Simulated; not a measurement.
# Gate voltage at the highest density: 2H-MoTe2 under 2H-TiBr2, AB

A layer charged from two gates alike needs a voltage that grows with the carrier density; the slope is e over the total capacitance.

How it was computed: unnamed code, plane waves with PAW datasets (the program's set soft_2), PBE-D3(BJ); isolated slab, charged sheets 4 Å from the outer atoms behind model barriers, atoms held, Fermi-Dirac smearing of 0.05 eV. The voltage is that of the gates (their mean) against the layer's Fermi level, from the uncharged case, which has a gap of 0.45 eV.

| run | added electrons (10¹³ per cm²) | gate voltage (V) |
| --- | --- | --- |
| run 1 | 1.00 | 0.43 |
| run 2 | 2.00 | 0.75 |
| run 3 | 4.00 | 1.35 |
| run 4 | 7.00 | 2.19 |
| run 5 | 11.00 | ? |

**Question.** What value belongs in the row marked “?”, and how far can the other rows tell?

A least-squares line through the 4 rows shown has slope 0.2924 and intercept 0.1566; no row lies more than 0.02 V off it. The capacitance is 1.602/0.2924 = 5.48 µF/cm², against 4.43 µF/cm² for plates 4 Å apart in vacuum on both sides; it is the larger, as where the added charge has its centre outside the outer atoms (not examined here). The intercept is mostly the shift of the Fermi level from inside the gap to the band edge. At 11.00 it gives 0.2924 × 11.00 + 0.1566 = 3.37 V, beyond the rows fitted. Rounding and scatter of the rows alone allow about ±0.060 V there.

The run itself gives 3.28 V: a miss of −0.09 V, or 2.7 % of the value. The capacitance rises a little towards the highest density.

**Limits.** The gates are model sheets, not atoms, and low densities sample few k-points. Spin-orbit coupling is left out, which changes the bands of elements this heavy.

Measured cost of this study's runs, whether or not they are used above (PBE-D3(BJ), TiTe2MoBr2, 6 atoms, cutoff 420 eV), all on 4 threads of Arm Neoverse V1, shared host:

| run | charge | k-mesh | wall time |
| --- | --- | --- | --- |
| cell relaxation | 0 | 12×12×1 | 2.1 min |
| SCF, bands and DOS | 0 | 36×36×1 | 2.8 min |
| SCF | -0.010398 | 36×36×1 | 3.2 min |
| SCF | -0.020798 | 36×36×1 | 3 min |
| SCF | -0.041596 | 36×36×1 | 2.9 min |
| SCF | -0.072792 | 36×36×1 | 2.6 min |
| SCF | -0.114386 | 36×36×1 | 2.5 min |
| SCF, bands and DOS | +0.020798 | 36×36×1 | 3.3 min |
| SCF, bands and DOS | +0.062392 | 36×36×1 | 3.4 min |
